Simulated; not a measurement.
## Sr on Ir(111): change of the work function

How does Sr on the fcc site change the work function of Ir(111) as the layer fills?

Program: an electronic-structure code. Level of theory: plane-wave DFT, PBE, built-in PAW, in the first sound run; inputs show where later runs differ. Results are calculated unless marked as measured.

**1. Set-up**

The cell holds 4 atoms: 4 Ir. Cell: a = 2.715 Å, b = 2.715 Å, c = 24.651 Å, α = 90.0°, β = 90.0°, γ = 60.0°. Vacuum lies along c.

**2. The clean slab**

The bare slab comes first, as the zero from which every change is counted. The two lowest layers are held at bulk places and the upper ones relax. The dipole correction removes the false field that a one-sided slab makes across the periodic vacuum, so each face gets a flat vacuum level of its own.

Input file input.yaml:

```yaml
crystal:
  lattice:
    - [2.7152900398, 0.0, 0.0]
    - [1.3576450199, 2.3515101531, 0.0]
    - [0.0, 0.0, 24.6510751011]
  atoms:
    - { symbol: Ir, position: [0.0, 0.0, 0.3650956383] }
    - { symbol: Ir, position: [0.3333333333, 0.3333333333, 0.4550318794] }
    - { symbol: Ir, position: [0.6666666667, 0.6666666667, 0.5449681206] }
    - { symbol: Ir, position: [0.0, 0.0, 0.6349043617] }
kpoints:
  mp_grid: { grid: [13, 13, 1] }
hamiltonian:
  xc: pbe
scf:
  occupations: { method: fermi_dirac, width: 0.1 }
  convergence: { dr2_threshold: 1.0e-08 }
efield:
  axis: 3
  dipole_correction: true
  ramp_position: 0.97
  ramp_width: 0.06
relax:
  f_tol: 0.02
  max_steps: 60
  constraints: [{ sites: [0, 1] }]
output:
  write_potential: true
  write_density: true
  volumetric_format: npy
```

On the command line:

```sh
dft run input.yaml --threads 4 --pin off --max-ram 12288MiB --backend cpu --events-out ev --progress --plain --runs-dir out
```

Numbers of over 12 decimals in the logs are rounded to 6 here.

Log:

```text
Engine: dft, aarch64-unknown-linux-gnu
Pseudopotentials: kind: paw
Pseudopotential: Ir, paw, valence charge 17, recommended cutoff 420 eV (normal), Ir.paw
Functional definition: PBE
  parameter kappa = 0.804
  parameter beta = 0.066725
  exchange = pbe_x(kappa = kappa, mu = beta*pi^2/3)
  correlation = pbe_c(beta = beta)
Crystal: 4 atoms, lattice volume = 157.398 Å³
Basis set: ecut = 420 eV, 3101 PW (Γ), exchange–correlation on 40×40×360 points (8 copies of the dense FFT grid, shifted against one another)
Bands: 41, of which v1, the nominal top of the filled ones, is band 34 counted from 1 (33 counted from 0)
Symmetry: 6 space group operations
k-points: 21 of 169 (time reversal used)
Non-local potential: Ir, projectors of the file, l = 0: 3, l = 1: 2, l = 2: 2, l = 3: 1
PAW form: soft (Blöchl's): semilocal exchange-correlation on the pseudo side does not see the compensation charge
PAW one-centre angular grid: Ir, 590 points (default); XC on 64 Gauss nodes
Initial density: superposition of atomic densities (neutral atoms: chi_scale 0, normalization atom), corrected by the library's trained network
Initial wavefunctions: pseudopotential atomic-orbital guess
Functional: x = pbe(κ = 0.804, μ = 0.219515), c = pbe(β = 0.066725)
SCF iter   1: F=—  HF=-47739.526594 eV  |F-HF|=—  |Δ(HF+E_count)|=         —  Δρ=7.51e-3  dr2=5.66e-1  ethr=1.77e-3  p=0.000 e·Å  D=9.34e-15 V/Å  ΔV_dip=-0.00 eV  dr2_dipole=1.02e-7  V_vac-E_F(+/−)=5.19/5.19 eV  ⟨swp⟩=7.9  Hψ=3938  notcnv=0  defer=2
efield: sawtooth ramp at fractional position 0.9700 (set: `efield.ramp_position`, or a place that a band, a saddle search or an elastic batch's reference lends), width 0.0600; the density the first Hamiltonian is built on has a dipole p = 0.000 e·Å; the dipole correction subtracts the counter field D = 9.34e-15 V/Å, which shifts the + side's vacuum level by -0.00 eV against the − side's; the planar-averaged density in the ramp window peaks in size at 1.1e-5 e/Å³
preconditioner: auto → LDOS  [metal: Δε(μ)=0.042 eV  Ē_g=6.292 eV  σ=0.100 eV  W_gap=0.10  n_scr=18 (ndim 8)  ℏωp=17.8 eV  f_vac=0.579  D(μ)=4.60/eV (n_scr^D=18)  β→1.0]
SCF iter   2: F=—  HF=-47739.515325 eV  |F-HF|=—  |Δ(HF+E_count)|=   1.13e-2  Δρ=2.57e-3  dr2=8.39e-3  ethr=8.32e-4  p=0.000 e·Å  D=1.37e-5 V/Å  ΔV_dip=-0.00 eV  dr2_dipole=2.16e-7  V_vac-E_F(+/−)=5.44/5.44 eV  ⟨swp⟩=1.9  Hψ=1062  notcnv=0  defer=4
SCF iter   3: F=—  HF=-47739.513470 eV  |F-HF|=—  |Δ(HF+E_count)|=   1.85e-3  Δρ=1.49e-3  dr2=3.43e-3  ethr=1.23e-5  p=-0.000 e·Å  D=-2.65e-6 V/Å  ΔV_dip=0.00 eV  dr2_dipole=3.88e-10  V_vac-E_F(+/−)=5.51/5.51 eV  ⟨swp⟩=3.8  Hψ=2061  notcnv=0  defer=4
SCF iter   4: F=—  HF=-47739.512663 eV  |F-HF|=—  |Δ(HF+E_count)|=   8.07e-4  Δρ=1.24e-4  dr2=7.13e-5  ethr=5.04e-6  p=-0.000 e·Å  D=-1.67e-6 V/Å  ΔV_dip=0.00 eV  dr2_dipole=1.77e-15  V_vac-E_F(+/−)=5.49/5.49 eV  ⟨swp⟩=2.0  Hψ=1225  notcnv=0  defer=4
SCF iter   5: F=—  HF=-47739.512668 eV  |F-HF|=—  |Δ(HF+E_count)|=   4.75e-6  Δρ=4.36e-5  dr2=6.31e-6  ethr=1.05e-7  p=-0.000 e·Å  D=-1.12e-6 V/Å  ΔV_dip=0.00 eV  dr2_dipole=3.65e-11  V_vac-E_F(+/−)=5.50/5.50 eV  ⟨swp⟩=3.2  Hψ=1756  notcnv=0  defer=4
SCF iter   6: F=—  HF=-47739.512651 eV  |F-HF|=—  |Δ(HF+E_count)|=   1.64e-5  Δρ=1.70e-5  dr2=6.61e-7  ethr=9.29e-9  p=-0.000 e·Å  D=-6.19e-7 V/Å  ΔV_dip=0.00 eV  dr2_dipole=3.66e-11  V_vac-E_F(+/−)=5.50/5.50 eV  ⟨swp⟩=2.1  Hψ=1289  notcnv=0  defer=4
SCF iter   7: F=—  HF=-47739.512652 eV  |F-HF|=—  |Δ(HF+E_count)|=   4.14e-7  Δρ=8.10e-6  dr2=3.55e-7  ethr=9.73e-10  p=-0.000 e·Å  D=-3.32e-7 V/Å  ΔV_dip=0.00 eV  dr2_dipole=6.57e-12  V_vac-E_F(+/−)=5.50/5.50 eV  ⟨swp⟩=3.2  Hψ=1814  notcnv=0  defer=4
SCF iter   8: F=—  HF=-47739.512652 eV  |F-HF|=—  |Δ(HF+E_count)|=   5.26e-8  Δρ=2.36e-6  dr2=1.71e-8  ethr=5.22e-10  p=-0.000 e·Å  D=-1.37e-7 V/Å  ΔV_dip=0.00 eV  dr2_dipole=1.81e-13  V_vac-E_F(+/−)=5.50/5.50 eV  ⟨swp⟩=2.0  Hψ=1235  notcnv=0  defer=4
SCF iter   9: F=-47739.512652 eV  HF=-47739.512652 eV  |F-HF|=6.59e-9  |Δ(HF+E_count)|=   5.80e-8  Δρ=4.69e-7  dr2=3.18e-10  ethr=1.47e-11  p=-0.000 e·Å  D=-2.96e-8 V/Å  ΔV_dip=0.00 eV  dr2_dipole=9.20e-14  V_vac-E_F(+/−)=5.50/5.50 eV  ⟨swp⟩=11.0  Hψ=6484  notcnv=0
SCF 1 converged in 9 iterations: F = -47739.512652 eV  dr2 = 3.18e-10
  greatest PAW one-centre occupation: 1.000 electrons in one spin orbital (limit 2), on the Ir atom at site 2 (counted from 0), in its partial waves of l = 0
relax step   1: F+E_penalty+E_count = -47739.51265183 eV  Δ(F+E_penalty+E_count) = +0.000e0 eV  max|allowed force component| = 1.219e-1 eV/Å  Δτ_max = 0.0000 Å  (9 SCF iters, accepted)
Initial density: handed on by an earlier stage of this run
Initial wavefunctions: those handed on with the density
iter 1 solved again at ethr=1.31e-4 eV; its pass at ethr=3.10e-3 eV (dr2=8.94e-2 eV) is discarded
SCF iter   1: F=—  HF=-47739.513432 eV  |F-HF|=—  |Δ(HF+E_count)|=         —  Δρ=2.33e-3  dr2=8.23e-2  ethr=1.31e-4  p=-0.000 e·Å  D=-2.95e-7 V/Å  ΔV_dip=0.00 eV  dr2_dipole=3.34e-2  V_vac-E_F(+/−)=5.49/5.49 eV  ⟨swp⟩=1.8  Hψ=2480  notcnv=0  defer=4
efield: sawtooth ramp at fractional position 0.9700 (set: `efield.ramp_position`, or a place that a band, a saddle search or an elastic batch's reference lends), width 0.0600; the density the first Hamiltonian is built on has a dipole p = -0.000 e·Å; the dipole correction subtracts the counter field D = -2.95e-7 V/Å, which shifts the + side's vacuum level by +0.00 eV against the − side's; the planar-averaged density in the ramp window peaks in size at 2.7e-6 e/Å³
preconditioner: auto → LDOS  [metal: Δε(μ)=0.064 eV  Ē_g=6.335 eV  σ=0.100 eV  W_gap=0.16  n_scr=18 (ndim 8)  ℏωp=17.8 eV  f_vac=0.582  D(μ)=4.81/eV (n_scr^D=18)  β→1.0]
SCF iter   2: F=—  HF=-47739.512638 eV  |F-HF|=—  |Δ(HF+E_count)|=   7.94e-4  Δρ=8.56e-4  dr2=2.51e-3  ethr=1.21e-4  p=0.001 e·Å  D=1.72e-3 V/Å  ΔV_dip=-0.04 eV  dr2_dipole=1.53e-4  V_vac-E_F(+/−)=5.46/5.51 eV  ⟨swp⟩=1.9  Hψ=1005  notcnv=0  defer=4
SCF iter   3: F=—  HF=-47739.511946 eV  |F-HF|=—  |Δ(HF+E_count)|=   6.91e-4  Δρ=4.97e-4  dr2=1.69e-3  ethr=3.69e-6  p=0.000 e·Å  D=4.83e-4 V/Å  ΔV_dip=-0.01 eV  dr2_dipole=1.76e-5  V_vac-E_F(+/−)=5.49/5.50 eV  ⟨swp⟩=3.1  Hψ=1904  notcnv=0  defer=4
SCF iter   4: F=—  HF=-47739.511632 eV  |F-HF|=—  |Δ(HF+E_count)|=   3.15e-4  Δρ=7.92e-5  dr2=3.46e-5  ethr=2.49e-6  p=0.001 e·Å  D=8.30e-4 V/Å  ΔV_dip=-0.02 eV  dr2_dipole=6.05e-7  V_vac-E_F(+/−)=5.48/5.50 eV  ⟨swp⟩=2.0  Hψ=1244  notcnv=0  defer=4
SCF iter   5: F=—  HF=-47739.511641 eV  |F-HF|=—  |Δ(HF+E_count)|=   9.68e-6  Δρ=4.03e-5  dr2=6.57e-6  ethr=5.09e-8  p=0.001 e·Å  D=7.62e-4 V/Å  ΔV_dip=-0.02 eV  dr2_dipole=1.28e-7  V_vac-E_F(+/−)=5.48/5.50 eV  ⟨swp⟩=2.8  Hψ=1555  notcnv=0  defer=4
SCF iter   6: F=—  HF=-47739.511629 eV  |F-HF|=—  |Δ(HF+E_count)|=   1.23e-5  Δρ=1.01e-5  dr2=3.28e-7  ethr=9.66e-9  p=0.001 e·Å  D=7.06e-4 V/Å  ΔV_dip=-0.02 eV  dr2_dipole=9.81e-9  V_vac-E_F(+/−)=5.49/5.50 eV  ⟨swp⟩=2.1  Hψ=1286  notcnv=0  defer=4
SCF iter   7: F=—  HF=-47739.511629 eV  |F-HF|=—  |Δ(HF+E_count)|=   2.33e-7  Δρ=3.75e-6  dr2=2.55e-8  ethr=4.83e-10  p=0.001 e·Å  D=6.88e-4 V/Å  ΔV_dip=-0.02 eV  dr2_dipole=4.52e-11  V_vac-E_F(+/−)=5.49/5.50 eV  ⟨swp⟩=2.9  Hψ=1531  notcnv=0  defer=4
SCF iter   8: F=-47739.511629 eV  HF=-47739.511629 eV  |F-HF|=3.09e-9  |Δ(HF+E_count)|=   8.26e-8  Δρ=9.43e-7  dr2=5.51e-9  ethr=1.47e-11  p=0.001 e·Å  D=6.76e-4 V/Å  ΔV_dip=-0.02 eV  dr2_dipole=4.14e-10  V_vac-E_F(+/−)=5.49/5.50 eV  ⟨swp⟩=10.9  Hψ=6505  notcnv=0
SCF 2 converged in 8 iterations: F = -47739.511629 eV  dr2 = 5.51e-9
relax step   2: F+E_penalty+E_count = -47739.51162918 eV  Δ(F+E_penalty+E_count) = +1.023e-3 eV  max|allowed force component| = 1.867e-1 eV/Å  Δτ_max = 0.0364 Å  (8 SCF iters, rejected (line search))
SCF iter   1: F=—  HF=-47739.514131 eV  |F-HF|=—  |Δ(HF+E_count)|=         —  Δρ=1.44e-3  dr2=3.02e-2  ethr=4.57e-4  p=0.001 e·Å  D=6.76e-4 V/Å  ΔV_dip=-0.02 eV  dr2_dipole=1.21e-2  V_vac-E_F(+/−)=5.49/5.51 eV  ⟨swp⟩=2.8  Hψ=1456  notcnv=0  defer=4
efield: sawtooth ramp at fractional position 0.9700 (set: `efield.ramp_position`, or a place that a band, a saddle search or an elastic batch's reference lends), width 0.0600; the density the first Hamiltonian is built on has a dipole p = 0.001 e·Å; the dipole correction subtracts the counter field D = 6.76e-4 V/Å, which shifts the + side's vacuum level by -0.02 eV against the − side's; the planar-averaged density in the ramp window peaks in size at 2.3e-6 e/Å³
preconditioner: auto → LDOS  [metal: Δε(μ)=0.061 eV  Ē_g=6.309 eV  σ=0.100 eV  W_gap=0.15  n_scr=18 (ndim 8)  ℏωp=17.8 eV  f_vac=0.581  D(μ)=4.80/eV (n_scr^D=18)  β→1.0]
SCF iter   2: F=—  HF=-47739.513781 eV  |F-HF|=—  |Δ(HF+E_count)|=   3.49e-4  Δρ=5.16e-4  dr2=8.42e-4  ethr=4.44e-5  p=-0.000 e·Å  D=-1.42e-4 V/Å  ΔV_dip=0.00 eV  dr2_dipole=2.34e-5  V_vac-E_F(+/−)=5.50/5.50 eV  ⟨swp⟩=2.0  Hψ=1161  notcnv=0  defer=4
SCF iter   3: F=—  HF=-47739.513550 eV  |F-HF|=—  |Δ(HF+E_count)|=   2.31e-4  Δρ=3.27e-4  dr2=7.04e-4  ethr=1.24e-6  p=0.000 e·Å  D=4.46e-4 V/Å  ΔV_dip=-0.01 eV  dr2_dipole=7.87e-6  V_vac-E_F(+/−)=5.49/5.50 eV  ⟨swp⟩=3.0  Hψ=1916  notcnv=0  defer=4
SCF iter   4: F=—  HF=-47739.513424 eV  |F-HF|=—  |Δ(HF+E_count)|=   1.26e-4  Δρ=4.95e-5  dr2=1.22e-5  ethr=1.04e-6  p=0.000 e·Å  D=2.20e-4 V/Å  ΔV_dip=-0.01 eV  dr2_dipole=2.18e-8  V_vac-E_F(+/−)=5.50/5.50 eV  ⟨swp⟩=2.0  Hψ=1254  notcnv=0  defer=4
SCF iter   5: F=—  HF=-47739.513410 eV  |F-HF|=—  |Δ(HF+E_count)|=   1.42e-5  Δρ=2.37e-5  dr2=2.40e-6  ethr=1.79e-8  p=0.000 e·Å  D=2.48e-4 V/Å  ΔV_dip=-0.01 eV  dr2_dipole=4.33e-8  V_vac-E_F(+/−)=5.50/5.50 eV  ⟨swp⟩=3.0  Hψ=1607  notcnv=0  defer=4
SCF iter   6: F=—  HF=-47739.513410 eV  |F-HF|=—  |Δ(HF+E_count)|=   4.10e-7  Δρ=6.18e-6  dr2=1.65e-7  ethr=3.53e-9  p=0.000 e·Å  D=2.70e-4 V/Å  ΔV_dip=-0.01 eV  dr2_dipole=6.32e-12  V_vac-E_F(+/−)=5.50/5.50 eV  ⟨swp⟩=2.0  Hψ=1237  notcnv=0  defer=4
SCF iter   7: F=-47739.513410 eV  HF=-47739.513410 eV  |F-HF|=3.38e-8  |Δ(HF+E_count)|=   1.10e-7  Δρ=2.28e-6  dr2=8.01e-9  ethr=1.47e-11  p=0.000 e·Å  D=2.76e-4 V/Å  ΔV_dip=-0.01 eV  dr2_dipole=2.63e-11  V_vac-E_F(+/−)=5.50/5.50 eV  ⟨swp⟩=9.6  Hψ=7465  notcnv=0
SCF 3 converged in 7 iterations: F = -47739.513410 eV  dr2 = 8.01e-9
relax step   3: F+E_penalty+E_count = -47739.51341019 eV  Δ(F+E_penalty+E_count) = -7.584e-4 eV  max|allowed force component| = 2.249e-3 eV/Å  Δτ_max = 0.0142 Å  (7 SCF iters, accepted)
NSCF: frozen V_eff on 21 k-points
the band table was solved once a step of the walk had ended and its energy, with any forces and stress, was formed, with the checks that follow a solve (4188 applications of the Hamiltonian). They found nothing against the state; the energy, forces and stress were not computed again (output.eigenvalues in the input reference)
WARN: The input density's exchange-correlation potential varies sharply where the density is thin. Do not read a vacuum level from v_tot or v_xc, or from such a field of the output density. On a cell that repeats whose density bears no net charge and no dipole along the vacuum's axis use v_es (v_loc + v_h of the components); under efield.dipole_correction with no amplitude use v_es + v_field, which holds any external [...]
SCF converged after 7 iterations
Free energy (F): -47739.513410 eV
Harris-Foulkes:  -47739.513410 eV  (|F-HF|=3.38e-8)
Internal energy: -47739.356652 eV  (E = F + TS)
E sigma→0 (E₀):  -47739.435031 eV
Entropy (-TS):   -0.156758 eV (-39.190 meV/atom)
Fermi energy:    5.732426 eV
Dipole field:    D = 0.000269 V/Å  (p = 0.000234 e·Å, saw-weighted, corrected)
Work function:   Φ+ = 5.4952 eV   Φ− = 5.5018 eV
Levels:          The Fermi level and band energies are counted from a zero that moves with the ramp; work functions are not
--- Per-component energies (eV) ---
  E_band       = -1671.883493
  E_kinetic    = 2486.273296
  E_local      = -117396.036937  (includes V_loc(G=0)·N_el)
  E_nonlocal   = 291.673153
  E_hartree    = 57534.790507
  E_xc         = -1068.594072
  E_vxc        = -1195.853088  (∫ρ·V_xc dr)
  E_paw        = -36893.580824  (= ΣΔE_a)
  E_vpaw       = -927.511901  (= ΣTr[D̂ρ^β])
  E_aug_tail   = 0.000219  (compensation charges beyond the density's cutoff)
  E_efield     = 0.000000  (sawtooth field / dipole correction)
  E_vefield    = 0.000076  (∫n·V_field dr)
  E_ewald      = 47306.118006
  E_smearing   = -0.156758  (= −TS)
  E_closure    = 0.000000  (closes the sum)
  Σ components = -47739.513410   (vs F -47739.513410, Δ=0.00e0)
--- Forces (eV/Å), atoms counted from 1 ---
  atom   1  Ir     0.00000000    -0.00000000     0.11581575
  atom   2  Ir     0.00000000    -0.00000000    -0.11803108
  atom   3  Ir     0.00000000     0.00000000    -0.00003717
  atom   4  Ir     0.00000000     0.00000000     0.00224876
  max |Σ_I F_I| component: 3.74e-6 eV/Å
--- Band table (eV; the first three rows and the last of 21) ---
  k-point 0: bands = [... 30 lower, 2.8529, 4.5433, 4.5433, 4.9120, 4.9120, 5.0242, 5.8655, 5.8655, ... 3 higher]
  k-point 1: bands = [... 30 lower, 3.0271, 4.3391, 4.3957, 4.4611, 4.9328, 4.9567, 5.2780, 5.8642, ... 3 higher]
  k-point 2: bands = [... 30 lower, 3.5191, 3.7535, 3.9292, 4.2812, 4.4987, 4.9713, 5.7164, 5.8571, ... 3 higher]
  k-point 20: bands = [... 30 lower, 4.4282, 4.4427, 5.4788, 6.0284, 6.1730, 6.4038, 10.6295, 11.7489, ... 3 higher]
--- Relaxed structure (3 steps of the walk, 2 accepted, 0 SCFs on fresh bases) ---
  F+E_penalty+E_count = -47739.51341019 eV   max|allowed force component| = 2.249e-3 eV/Å
  atoms:
    - { symbol: Ir, position: [0.0, 0.0, 0.365096] }
    - { symbol: Ir, position: [0.333333, 0.333333, 0.4550318794] }
    - { symbol: Ir, position: [0.666667, 0.666667, 0.544868] }
    - { symbol: Ir, position: [-6.727098735211761e-19, 0, 0.634326] }
```

Elapsed: 12 s, on 4 threads of Arm Neoverse V1, shared host; peak memory 0.47 GiB; 45 s of CPU time.

The steps of the relaxation:

```
step  energy less that of the first step (eV)  largest force component (eV/Å)
   1                                   0.0000                          0.1219
   2                                   0.0010                          0.1867
   3                                  -0.0008                          0.0022
```

Relaxation step 2 was tried and not accepted.

Forces are held to the 6 operations that the run works with; a distortion that breaks them can't arise in this run.

The atoms that moved most (Å):

```
atom     dx     dy      dz  length
 Ir4  0.000  0.000  -0.014   0.014
```

Final coordinates:

```xyz
4
Lattice="2.7153 0.0000 0.0000 1.3576 2.3515 0.0000 0.0000 0.0000 24.6511" Properties=species:S:1:pos:R:3
Ir    0.0000    0.0000    9.0000
Ir    1.3576    0.7838   11.2170
Ir    2.7153    1.5677   13.4316
Ir    0.0000    0.0000   15.6368
```

This step gave:

```yaml
energy_at_zero_smearing: -47739.4350 eV
work_function_upper_face: 5.495 eV
dipole_along_the_normal: 2.34e-4 e·Å
```

Running mean over 2.217 Å of the planar mean; the ramp of the sawtooth is left out. The electron's electrostatic potential energy less the Fermi level by z:

z (Å), electron's electrostatic potential energy less the Fermi level (eV) and a bar from the least value:
```
      3.5        5.5 ##############################
      4.0        5.5 ##############################
      4.5        5.5 ##############################
      5.0        5.5 ##############################
      5.5        5.5 ##############################
      6.0        5.4 ##############################
      6.5        5.2 ##############################
      7.0        4.3 ############################
      7.5        0.8 #######################
      8.0       -5.5 #############
      8.5      -10.8 ####
      9.0      -12.7 #
      9.5      -13.1 #
     10.0      -13.3 #
     10.5      -13.4 
     11.0      -13.5 
     11.5      -13.6 
     12.0      -13.6 
     12.5      -13.6 
     13.0      -13.6 
     13.5      -13.6 
     14.0      -13.6 
     14.5      -13.5 
     15.0      -13.3 #
     15.5      -12.9 #
     16.0      -11.7 ###
     16.5       -7.2 ##########
     17.0       -0.8 ####################
     17.5        3.7 ###########################
     18.0        5.0 #############################
     18.5        5.4 ##############################
     19.0        5.5 ##############################
     19.5        5.5 ##############################
     20.0        5.5 ##############################
     20.5        5.5 ##############################
     21.0        5.5 ##############################
     21.5        5.5 ##############################
```

The relaxation took 3 steps and lowered the energy by 7.6e-4 eV; the largest force on the free atoms ends at 0.0022 eV/Å.

The work function of the upper face is 5.50 eV.

(Part 1 of 6 ends here.)

[Logs are printed without paths, hosts, clocks, repeated set-up lines and the standing remarks that a program may print on its own settings, such as how far it seeks lower states.]

[Hosts, paths, dates, database ids (printed as entryN), source tags and the programs' standing remarks are cut or masked in the printed files.]

[Maps of the electrostatic potential energy from the program leave out the sawtooth potential of an applied field or a dipole correction, so their vacuum need not be flat; planar profiles and work functions include it.]
